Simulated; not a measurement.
# Calculated records

```xyz
8
Lattice="2.764 2.764 0.000 -2.764 2.764 0.000 0.000 0.000 10.956" Properties=species:S:1:pos:R:3 pbc="T T T" subject="(AgCl)3(AgBr)1 [001] superlattice, started as rocksalt type: phonons and vibrational spectra" method="DFT PBEsol, scalar-relativistic, plane waves, PAW" program="unnamed code" settings_of_one_run="cutoff 420 eV, 8×8×4 k-mesh, fixed occupations" cost="3 runs, 29 min in all on 4 threads of Arm Neoverse V2, shared host (the runs of this entry)" notes="The structure was built from a prototype and need not be the compound’s stable phase. The starting cell was built on a prototype and not taken from a measurement, so the phase need not exist. With the macroscopic field of the longitudinal modes the top of the zone-centre spectrum lies at 194 cm⁻¹, against 193 cm⁻¹ without it. These are harmonic frequencies at zero temperature: anharmonic shifts, linewidths and thermal expansion are left out." space_group_after_relaxation_within_0p01_a="P4/mmm" volume_per_atom="20.9 Å³" gap_on_the_k_mesh="0.427 eV" highest_optical_mode_at_the_zone_centre_no_lo_to_term="193 cm⁻¹" top_of_the_zone_centre_spectrum_with_the_field="194 cm⁻¹" lowest_optical_zone_centre_mode="21.9 cm⁻¹" mean_high_frequency_dielectric_constant="5.78" mean_static_dielectric_constant="13.6" largest_born_charge_third_of_the_trace="-1.49 e" imaginary_modes_at_gamma_the_only_wavevector_solved="none"
Ag    0.000    0.000    0.068
Ag    0.000    2.764    2.739
Ag    0.000    0.000    5.410
Ag    0.000    2.764    8.217
Br    0.000    0.000    8.217
Cl    0.000    2.764    0.058
Cl    0.000    0.000    2.739
Cl    0.000    2.764    5.420
```

[Logs are printed without paths, hosts, clocks, repeated set-up lines and the standing remarks that a program may print on its own settings, such as how far it seeks lower states.]

[Hosts, paths, dates, database ids (printed as entryN), source tags and the programs' standing remarks are cut or masked in the printed files.]
